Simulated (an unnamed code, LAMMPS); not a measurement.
# Glassy 41CaO-59Al2O3 (mol %) (109 atoms): a short ab initio trajectory, part 2 of 2

Aim: follow glassy 41CaO-59Al2O3 (mol %) (109 atoms) for a short time with forces from DFT, then look at structure and electrons in the last frame.

unnamed code; Kohn-Sham DFT, PBE, PAW (set soft_2), plane waves.

The cell: 12 Ca, 34 Al and 63 O. The quench rate of 10 K/ps far exceeds what a furnace or splat quench reaches. The starting topology of bonds comes from the classical model. The Brillouin zone is sampled at Γ only, in a cell whose shortest periodic width is 11 Å.

So far, density (g/cm³): step 5 (structure statistics late in the run) 3.28.

## (6) Single point at the last frame

The last frame is solved again with fuller output, to read the electronic structure of a thermally displaced geometry.

input.yaml reads:

```yaml
crystal:
  lattice:
    - [10.68342, 0.0, 0.0]
    - [0.0, 10.68342, 0.0]
    - [0.0, 0.0, 10.68342]
  atoms:
    - { symbol: Ca, position: [0.09794, 0.25156, 0.73228] }
    - { symbol: Ca, position: [0.50335, 0.29182, 0.17253] }
    - { symbol: Ca, position: [0.49428, 0.93703, 0.16179] }
    - { symbol: Ca, position: [0.38921, 0.8338, 0.58508] }
    - { symbol: Ca, position: [0.29062, 0.59658, 0.04374] }
    - { symbol: Ca, position: [0.08655, 0.11593, 0.19547] }
    - { symbol: Ca, position: [0.24844, 0.38445, 0.37313] }
    - { symbol: Ca, position: [0.20842, 0.83308, 0.27822] }
    - { symbol: Ca, position: [0.34058, 0.08221, 0.40462] }
    - { symbol: Ca, position: [0.26884, 0.24324, 0.98814] }
    - { symbol: Ca, position: [0.26597, 0.95127, 0.98166] }
    - { symbol: Ca, position: [0.47338, 0.79679, 0.87525] }
    - { symbol: Al, position: [0.06244, 0.76863, 0.87146] }
    - { symbol: Al, position: [0.9485, 0.08332, 0.92235] }
    - { symbol: Al, position: [0.71384, 0.28179, 0.84011] }
    - { symbol: Al, position: [0.88669, 0.91209, 0.6778] }
    - { symbol: Al, position: [0.79746, 0.17519, 0.54781] }
    - { symbol: Al, position: [0.03675, 0.5112, 0.62208] }
    - { symbol: Al, position: [0.57723, 0.79315, 0.37348] }
    - { symbol: Al, position: [0.63367, 0.53829, 0.85706] }
    - { symbol: Al, position: [0.88477, 0.59695, 0.02536] }
    - { symbol: Al, position: [0.04813, 0.59769, 0.30564] }
    - { symbol: Al, position: [0.08816, 0.05912, 0.52288] }
    - { symbol: Al, position: [0.09031, 0.78524, 0.56343] }
    - { symbol: Al, position: [0.74747, 0.42161, 0.34766] }
    - { symbol: Al, position: [0.3343, 0.08033, 0.70325] }
    - { symbol: Al, position: [0.78111, 0.18797, 0.14024] }
    - { symbol: Al, position: [0.94801, 0.89705, 0.10877] }
    - { symbol: Al, position: [0.26176, 0.59695, 0.76016] }
    - { symbol: Al, position: [0.84304, 0.67528, 0.46974] }
    - { symbol: Al, position: [0.89489, 0.93344, 0.3767] }
    - { symbol: Al, position: [0.57016, 0.61652, 0.10679] }
    - { symbol: Al, position: [0.60356, 0.03857, 0.66005] }
    - { symbol: Al, position: [0.92815, 0.3919, 0.87841] }
    - { symbol: Al, position: [0.7473, 0.44191, 0.60299] }
    - { symbol: Al, position: [0.57524, 0.10341, 0.95089] }
    - { symbol: Al, position: [0.03011, 0.37194, 0.1595] }
    - { symbol: Al, position: [0.38162, 0.61997, 0.30371] }
    - { symbol: Al, position: [0.75016, 0.86322, 0.93127] }
    - { symbol: Al, position: [0.00818, 0.29016, 0.4461] }
    - { symbol: Al, position: [0.51727, 0.30385, 0.49281] }
    - { symbol: Al, position: [0.41597, 0.35169, 0.77682] }
    - { symbol: Al, position: [0.49182, 0.55441, 0.57604] }
    - { symbol: Al, position: [0.65786, 0.08451, 0.35883] }
    - { symbol: Al, position: [0.67065, 0.73963, 0.67699] }
    - { symbol: Al, position: [0.78353, 0.69269, 0.2194] }
    - { symbol: O, position: [0.63722, 0.18673, 0.48195] }
    - { symbol: O, position: [0.95523, 0.66909, 0.17728] }
    - { symbol: O, position: [0.58446, 0.71308, 0.51663] }
    - { symbol: O, position: [0.88259, 0.54253, 0.57603] }
    - { symbol: O, position: [0.60993, 0.94658, 0.97704] }
    - { symbol: O, position: [0.20829, 0.69584, 0.87568] }
    - { symbol: O, position: [0.45759, 0.52626, 0.18586] }
    - { symbol: O, position: [0.5666, 0.87772, 0.69923] }
    - { symbol: O, position: [0.637, 0.56061, 0.68634] }
    - { symbol: O, position: [0.18964, 0.32868, 0.17301] }
    - { symbol: O, position: [0.63835, 0.43452, 0.4783] }
    - { symbol: O, position: [0.79263, 0.58236, 0.34061] }
    - { symbol: O, position: [0.1111, 0.11919, 0.93446] }
    - { symbol: O, position: [0.72674, 0.57287, 0.10188] }
    - { symbol: O, position: [0.82247, 0.07635, 0.38032] }
    - { symbol: O, position: [0.6458, 0.11185, 0.20013] }
    - { symbol: O, position: [0.07063, 0.86983, 0.00611] }
    - { symbol: O, position: [0.76833, 0.0223, 0.61935] }
    - { symbol: O, position: [0.21524, 0.61164, 0.25492] }
    - { symbol: O, position: [0.97746, 0.44811, 0.02755] }
    - { symbol: O, position: [0.40176, 0.64546, 0.68839] }
    - { symbol: O, position: [0.60708, 0.7363, 0.21909] }
    - { symbol: O, position: [0.36951, 0.77955, 0.0804] }
    - { symbol: O, position: [0.7062, 0.3329, 0.2259] }
    - { symbol: O, position: [0.11907, 0.16201, 0.3957] }
    - { symbol: O, position: [0.45704, 0.06908, 0.59878] }
    - { symbol: O, position: [0.00329, 0.92635, 0.25568] }
    - { symbol: O, position: [0.40594, 0.76642, 0.36033] }
    - { symbol: O, position: [0.01301, 0.68231, 0.43935] }
    - { symbol: O, position: [0.84887, 0.31942, 0.45754] }
    - { symbol: O, position: [0.27906, 0.01726, 0.20846] }
    - { symbol: O, position: [0.1483, 0.63669, 0.64284] }
    [... 25 atom lines left out ...]
    - { symbol: O, position: [0.94568, 0.67464, 0.90275] }
    - { symbol: O, position: [0.20313, 0.10863, 0.61823] }
    - { symbol: O, position: [0.92946, 0.24831, 0.17831] }
    - { symbol: O, position: [0.88847, 0.05149, 0.07112] }
    - { symbol: O, position: [0.69578, 0.72885, 0.84052] }
    - { symbol: O, position: [0.97047, 0.16981, 0.57726] }
kpoints:
  mp_grid: { grid: [1, 1, 1] }
hamiltonian:
  xc: pbe
scf:
  occupations: { method: gaussian, width: 0.025 }
output:
  forces: true
  stress: true
  populations: true
  dos:
    method: { smearing: { sigma: 0.1 } }
    de: 0.1
    projected: { site_lists: { Al: [Al], Ca: [Ca], O: [O] } }
  eigenvalues: true
  write_density: true
  write_potential: true
  volumetric_format: npy
```

Command:

```sh
$ dft run input.yaml --threads 4 --pin off --max-ram 8192MiB --backend cpu --events-out ev --progress --plain --runs-dir out
```

Run time: 13 s. Hardware: 4 threads of Intel Xeon Platinum 8375C at 2.90GHz (Ice Lake), shared host; peak memory 1.7 GiB.

Read from the output:

| Quantity | Value |
| --- | --- |
| free energy | -75978.0496 eV |
| free energy per atom | -697.0463 eV/atom |
| SCF cycles | 9 |
| pressure | 7.057 GPa |
| r.m.s. force component | 0.7246 eV/Å |
| longest force | 2.752 eV/Å |
| Fermi energy | 8.361 eV |
| gap (highest filled to lowest empty level) | 3.442 eV |
| spilling of the projection | 0.01133 |

Neighbours are counted within 2.49 Å (O-Al), 3.18 Å (O-Ca), the cutoffs taken from the dynamics.

Length of the force by element and coordination:

| element | coordination | atoms | mean length of the force (eV/Å) | spread | least | most |
| --- | --- | --- | --- | --- | --- | --- |
| Al | all | 34 | 1.30 | 0.553 | 0.294 | 2.59 |
| Al | 4 | 19 | 1.37 | 0.532 | 0.389 | 2.59 |
| Al | 5 | 11 | 1.07 | 0.513 | 0.294 | 2.37 |
| Al | 6 | 4 | 1.58 | 0.527 | 0.777 | 2.25 |
| Ca | all | 12 | 0.849 | 0.322 | 0.413 | 1.44 |
| Ca | 5 | 1 | 0.576 | 0 | 0.576 | 0.576 |
| Ca | 6 | 2 | 0.983 | 0.346 | 0.637 | 1.33 |
| Ca | 7 | 6 | 0.996 | 0.273 | 0.559 | 1.44 |
| Ca | 8 | 3 | 0.556 | 0.144 | 0.413 | 0.752 |
| O | all | 63 | 1.10 | 0.526 | 0.172 | 2.75 |
| O | 2 | 1 | 2.39 | 0 | 2.39 | 2.39 |
| O | 3 | 22 | 1.07 | 0.548 | 0.358 | 2.75 |
| O | 4 | 30 | 1.12 | 0.490 | 0.172 | 2.23 |
| O | 5 | 10 | 1.00 | 0.426 | 0.289 | 1.62 |

Löwdin charges by element and coordination (they lack the spilled electrons, 0.062 e an atom on average):

| element | coordination | atoms | mean charge (e) | spread | least | most |
| --- | --- | --- | --- | --- | --- | --- |
| Al | all | 34 | 1.27 | 0.0447 | 1.15 | 1.34 |
| Al | 4 | 19 | 1.26 | 0.0489 | 1.15 | 1.33 |
| Al | 5 | 11 | 1.28 | 0.0425 | 1.21 | 1.34 |
| Al | 6 | 4 | 1.27 | 0.0121 | 1.25 | 1.29 |
| Ca | all | 12 | 1.79 | 0.0277 | 1.73 | 1.84 |
| Ca | 5 | 1 | 1.76 | 0 | 1.76 | 1.76 |
| Ca | 6 | 2 | 1.80 | 0.0072 | 1.79 | 1.80 |
| Ca | 7 | 6 | 1.78 | 0.0343 | 1.73 | 1.84 |
| Ca | 8 | 3 | 1.79 | 0.0187 | 1.77 | 1.81 |
| O | all | 63 | -0.917 | 0.103 | -1.30 | -0.791 |
| O | 2 | 1 | -0.888 | 0 | -0.888 | -0.888 |
| O | 3 | 22 | -0.858 | 0.0415 | -0.938 | -0.812 |
| O | 4 | 30 | -0.914 | 0.0872 | -1.12 | -0.791 |
| O | 5 | 10 | -1.06 | 0.116 | -1.30 | -0.936 |

Density of states as counts of states in windows of 1 eV (from the Fermi level), total and the larger projections:

| from (eV) | to (eV) | total | O p | Al p |
| --- | --- | --- | --- | --- |
| -10 | -9 | 0.4 | 0.3 | 0.0 |
| -9 | -8 | 22.4 | 16.7 | 1.6 |
| -8 | -7 | 30.7 | 23.5 | 3.0 |
| -7 | -6 | 46.0 | 36.3 | 5.9 |
| -6 | -5 | 57.9 | 48.4 | 6.1 |
| -5 | -4 | 76.6 | 68.7 | 4.0 |
| -4 | -3 | 80.6 | 75.5 | 1.8 |
| -3 | -2 | 53.9 | 51.1 | 0.7 |
| -2 | -1 | 9.5 | 8.9 | 0.1 |
| -1 | 1 | 0.0 | 0.0 | 0.0 |
| 1 | 2 | 2.0 | 0.0 | 0.1 |
| 2 | 3 | 2.3 | 0.2 | 0.5 |
| 3 | 4 | 22.6 | 2.0 | 4.5 |
| 4 | 5 | 41.1 | 3.5 | 9.5 |

Between -26 and -10 eV lie 198 more states.

The stored curve holds about 576 of the 600 electrons; the rest, give or take the few that broadening carries across the Fermi level, lie in deeper levels below its range.

The levels nearest the highest filled one (over half full), pooled over k-points and spins:

| level less the highest filled one (eV) | occupation |
| --- | --- |
| -0.369 | 2 |
| -0.239 | 2 |
| -0.220 | 2 |
| -0.182 | 2 |
| -0.0182 | 2 |
| 0 | 2 |
| 3.44 | 0 |
| 4.68 | 0 |
| 4.71 | 0 |
| 5.00 | 0 |
| 5.10 | 0 |
| 5.22 | 0 |

Valence density in the ab plane at fractional z = 0.377, with atoms of Ca and Al and O within 0.2 Å of it. It is the smooth field of the valence electrons, not physical close to the nuclei.

Ten steps, logarithmic in the rise over the least value, from '_' (0.0 e/Å³) to '@' (6.3 e/Å³), each cell a mean:
```
::..________..............::==##@@@@%%++::....::----::....::
::....__....::....________..--##@@@@##==::....::--::......::
::..____..::--::..........::::==****++--::::==++++==::..::::
..______..------::..--==++==--------::::::==##%%%%**==::....
....____..::--::::::++%%%%##++--........--++%%@@@@**==::....
----::..__........--**@@@@%%**--::....::::==**%%##++--::::::
++++--::..______..::++##%%##++--::::::....::--====--::::--==
##**==::............--======--..............::--==--::::==++
++++==::............::----::::..________..::++****++--::--==
----::::..........::--======::..________..--**%%%%##==::::--
::::::............::==****++--..________..--**%%%%**--....::
------::..__......::==****++--..____....::--==++++==::....::
++++==::..::==++++----====--::____..::----::::::::::....::==
****==--::++##%%%%**--::::....____..::----::....::::....--++
++++==::::**@@@@@@##==::::....____..::::--::..::------::::==
----::..::++%%@@%%**========--::........::::::--======--::::
..::::....::==++++====##%%%%**--::............::======--::..
..::------::......::++%%@@@@##==::..............::----::::..
::==++##**==::....::==##%%%%++--::..::::::..................
::++##@@@@**==::..--====++==--....::------::::::--::::..__..
::==##@@@@**--::==**##**==::..__..::::::::::--++##**++::..__
..--++**++==::--**%%@@%%**--......::......--++%%@@@@##==..__
....::::::....::**%%@@%%**::..--====--::..--++##@@@@##==::..
......________..--++**++--::--++####**==::::--++****++--::..
```
Columns run along a (10.7 Å), rows up along b (10.7 Å). Atoms in or near the plane, at fractional coordinates: Ca at (0.25, 0.38), Al at (0.58, 0.79), Al at (0.89, 0.93), Al at (0.66, 0.08), O at (0.82, 0.08), O at (0.12, 0.16), O at (0.41, 0.77), O at (0.56, 0.96), O at (0.42, 0.26), O at (0.78, 0.81).

Electrostatic potential energy in the ab plane at fractional z = 0.377, with atoms of Ca and Al and O within 0.2 Å of it. With pseudopotentials it is smooth inside the atoms' cores, unlike the true potential.

Ten even steps from '_' (-35 eV) to '@' (12 eV), each cell a mean:
```
%%@@@@@@@@@@@@@@@@%%%%%%@@@@@@==____--%%@@@@@@@@##++****++**
%%@@@@@@@@@@@@@@@@@@@@@@@@@@@@**....++@@@@@@@@@@##++####****
@@@@@@@@@@%%%%%%@@@@@@@@@@@@@@%%****##%%@@@@@@%%##++++++++##
@@@@@@@@%%%%##%%%%@@@@@@@@@@@@##++**++**%%%%==..::**##**##%%
@@@@@@@@%%%%%%%%@@@@%%==::==##++**%%##++##%%::____++%%@@@@@@
@@@@@@@@@@%%%%%%@@@@##..__..##****##**++%%%%**--==%%@@@@@@@@
%%%%@@@@@@@@@@@@@@@@%%++--++%%%%******##%%@@@@%%%%%%%%%%@@@@
++**%%%%@@@@@@@@@@@@%%####%%@@@@%%%%%%@@@@@@@@%%######%%%%##
******##%%@@@@@@@@%%******##@@@@@@@@@@@@@@@@%%**++##%%%%%%%%
**++++##%%@@@@@@@@%%##****%%@@@@@@@@@@@@@@@@**::..++%%@@%%%%
##****##%%@@@@@@@@@@%%##**%%@@@@@@@@@@@@@@@@##----##@@@@@@%%
%%%%%%%%@@@@%%%%%%@@@@%%##%%@@@@@@@@@@@@@@%%######@@@@@@@@@@
##%%@@@@@@%%**++**##@@@@@@@@@@@@@@@@@@@@##++++++**%%@@@@@@@@
****@@@@%%**::__..==%%@@@@@@@@@@@@@@@@%%**++##**++##@@@@@@@@
%%%%@@@@%%==______..##@@@@@@@@@@@@@@@@%%**++**++**%%@@@@@@@@
####%%%%%%++..____--##@@@@@@@@@@@@@@@@@@%%##**##%%%%@@@@%%##
++++##%%%%%%**++**##%%++::--##%%%%@@@@@@@@@@@@@@@@@@@@@@##**
++**##%%@@@@@@%%%%@@%%::____++@@@@@@@@@@@@@@@@@@@@@@@@@@%%**
##%%##++**@@@@@@@@@@@@++::--%%@@@@@@@@@@@@@@@@@@@@@@@@@@%%%%
@@%%--____**@@@@%%%%##%%%%@@@@@@@@@@%%####%%@@@@@@@@@@@@@@@@
@@@@==....**@@%%**--::--**%%@@@@@@##**++++**##%%****@@@@@@@@
@@@@%%####@@@@%%==______==##@@@@%%**++####++**--____++@@@@@@
@@@@@@@@@@@@@@%%++..__..++%%@@@@@@##++****++##==____==%%@@@@
@@@@@@@@@@@@@@%%##++==++##%%@@%%==--++****##%%%%**++****##%%
```
Columns run along a (10.7 Å; values clipped at the 3rd and 97th percentile), rows up along b (10.7 Å). Atoms in or near the plane, at fractional coordinates: Ca at (0.25, 0.38), Al at (0.58, 0.79), Al at (0.89, 0.93), Al at (0.66, 0.08), O at (0.82, 0.08), O at (0.12, 0.16), O at (0.41, 0.77), O at (0.56, 0.96), O at (0.42, 0.26), O at (0.78, 0.81).

Mean Löwdin charges: Al +1.27, Ca +1.79, O -0.92 e (they miss 1.1 % of the electrons, so they add up to more than the cell's charge).

Local excerpt of 13 atoms (numbers count through the whole input) about Ca5, which has 6 bonded neighbours where the commonest count for Ca is 7; x, y, z are measured from there.

| atom | x | y | z | distance (Å) | bonds | Löwdin charge (e) | Fx | Fy | Fz (eV/Å) |
| --- | --- | --- | --- | --- | --- | --- | --- | --- | --- |
| Ca5 | 0.00 | 0.00 | 0.00 | 0.00 | 6 | 1.80 | 0.01 | -0.40 | -0.50 |
| O69 | 0.84 | 1.95 | 0.39 | 2.16 | 5 | -1.23 | 0.22 | 0.82 | -0.19 |
| O52 | -0.88 | 1.06 | -1.80 | 2.26 | 5 | -0.97 | 0.57 | 0.08 | 0.65 |
| O65 | -0.81 | 0.16 | 2.26 | 2.40 | 5 | -0.96 | -0.86 | -0.06 | 0.82 |
| O53 | 1.78 | -0.75 | 1.52 | 2.46 | 4 | -0.97 | -0.70 | -0.22 | 0.32 |
| O103 | 2.41 | 0.03 | -0.94 | 2.58 | 4 | -0.94 | 0.02 | 0.49 | -0.41 |
| O95 | 0.09 | -1.56 | -2.16 | 2.67 | 4 | -0.94 | -0.44 | 0.93 | -0.05 |
| Al38 | 0.97 | 0.25 | 2.78 | 2.95 | 4 | 1.15 | 0.04 | -1.56 | 0.68 |
| Al29 | -0.31 | 0.00 | -3.03 | 3.05 | 4 | 1.25 | 0.29 | -0.75 | 0.04 |
| Al32 | 2.99 | 0.21 | 0.67 | 3.07 | 4 | 1.25 | -0.81 | 0.05 | 0.59 |
| O56 | -1.08 | -2.86 | 1.38 | 3.36 | 4 | -1.10 | 0.02 | -0.36 | -1.46 |
| Ca12 | 1.95 | 2.14 | -1.80 | 3.41 | 8 | 1.78 | -0.07 | -0.30 | -0.28 |
| Al13 | -2.44 | 1.84 | -1.84 | 3.56 | 4 | 1.30 | 1.22 | 1.19 | -0.58 |

The column of bonds counts only the pairs O-Al within 2.49 Å, O-Ca within 3.18 Å; other neighbours, such as metal atoms beside each other in a compound, aren't counted, and periodic images can show an atom twice.

## (7) What came out

```json
{
 "mean temperature, second half": "341.9 K",
 "temperature swing, second half": "27.31 K",
 "slope of the conserved energy against time, by least squares": "-0.1819 meV/atom/ps",
 "free energy per atom": "-697.0463 eV/atom",
 "pressure": "7.057 GPa",
 "r.m.s. force component": "0.7246 eV/Å",
 "gap (highest filled to lowest empty level)": "3.442 eV",
 "wall time of the 3 DFT runs": "18 min"
}
```

**Reading.** Over the second half of 274 fs the temperature averages 342 K with swings of 27 K r.m.s. The conserved energy stays within 0.13 meV/atom, peak to peak. The count of bonds goes from 235 in the first frame to 238 in the last, by one set of cutoffs: 3 pairs passed out of them and 6 came within. The run spans 0.27 ps, too short for its means to be equilibrium values. With the cutoffs above, 56 % of Al atoms have 4, 50 % of Ca atoms have 7 and 48 % of O atoms have 4 bonded neighbours. 38 % of the oxygens bridge two formers (Al) and 8 % are non-bridging; 41 % join three; 10 % join four; 3 % join none. Filled and empty levels are parted by 3.44 eV (at Γ alone); a semilocal functional tends to put such gaps too low. In a disordered cell it changes from sample to sample, and tail or defect levels can set it.

Caveats: The starting topology of bonds comes from the classical model; in DFT 3 of its 235 bonded pairs passed out of the cutoffs and 6 came within them. The stress is far from hydrostatic: its diagonal is 6.3, 5.6, 9.2 GPa, compression counted positive. The pressure of 7.1 GPa is that of one thermal frame at a volume set beforehand, without the kinetic term.

[Logs are printed without paths, hosts, clocks, repeated set-up lines and the standing remarks that a program may print on its own settings, such as how far it seeks lower states.]

[Hosts, paths, dates, database ids (printed as entryN), source tags and the programs' standing remarks are cut or masked in the printed files.]
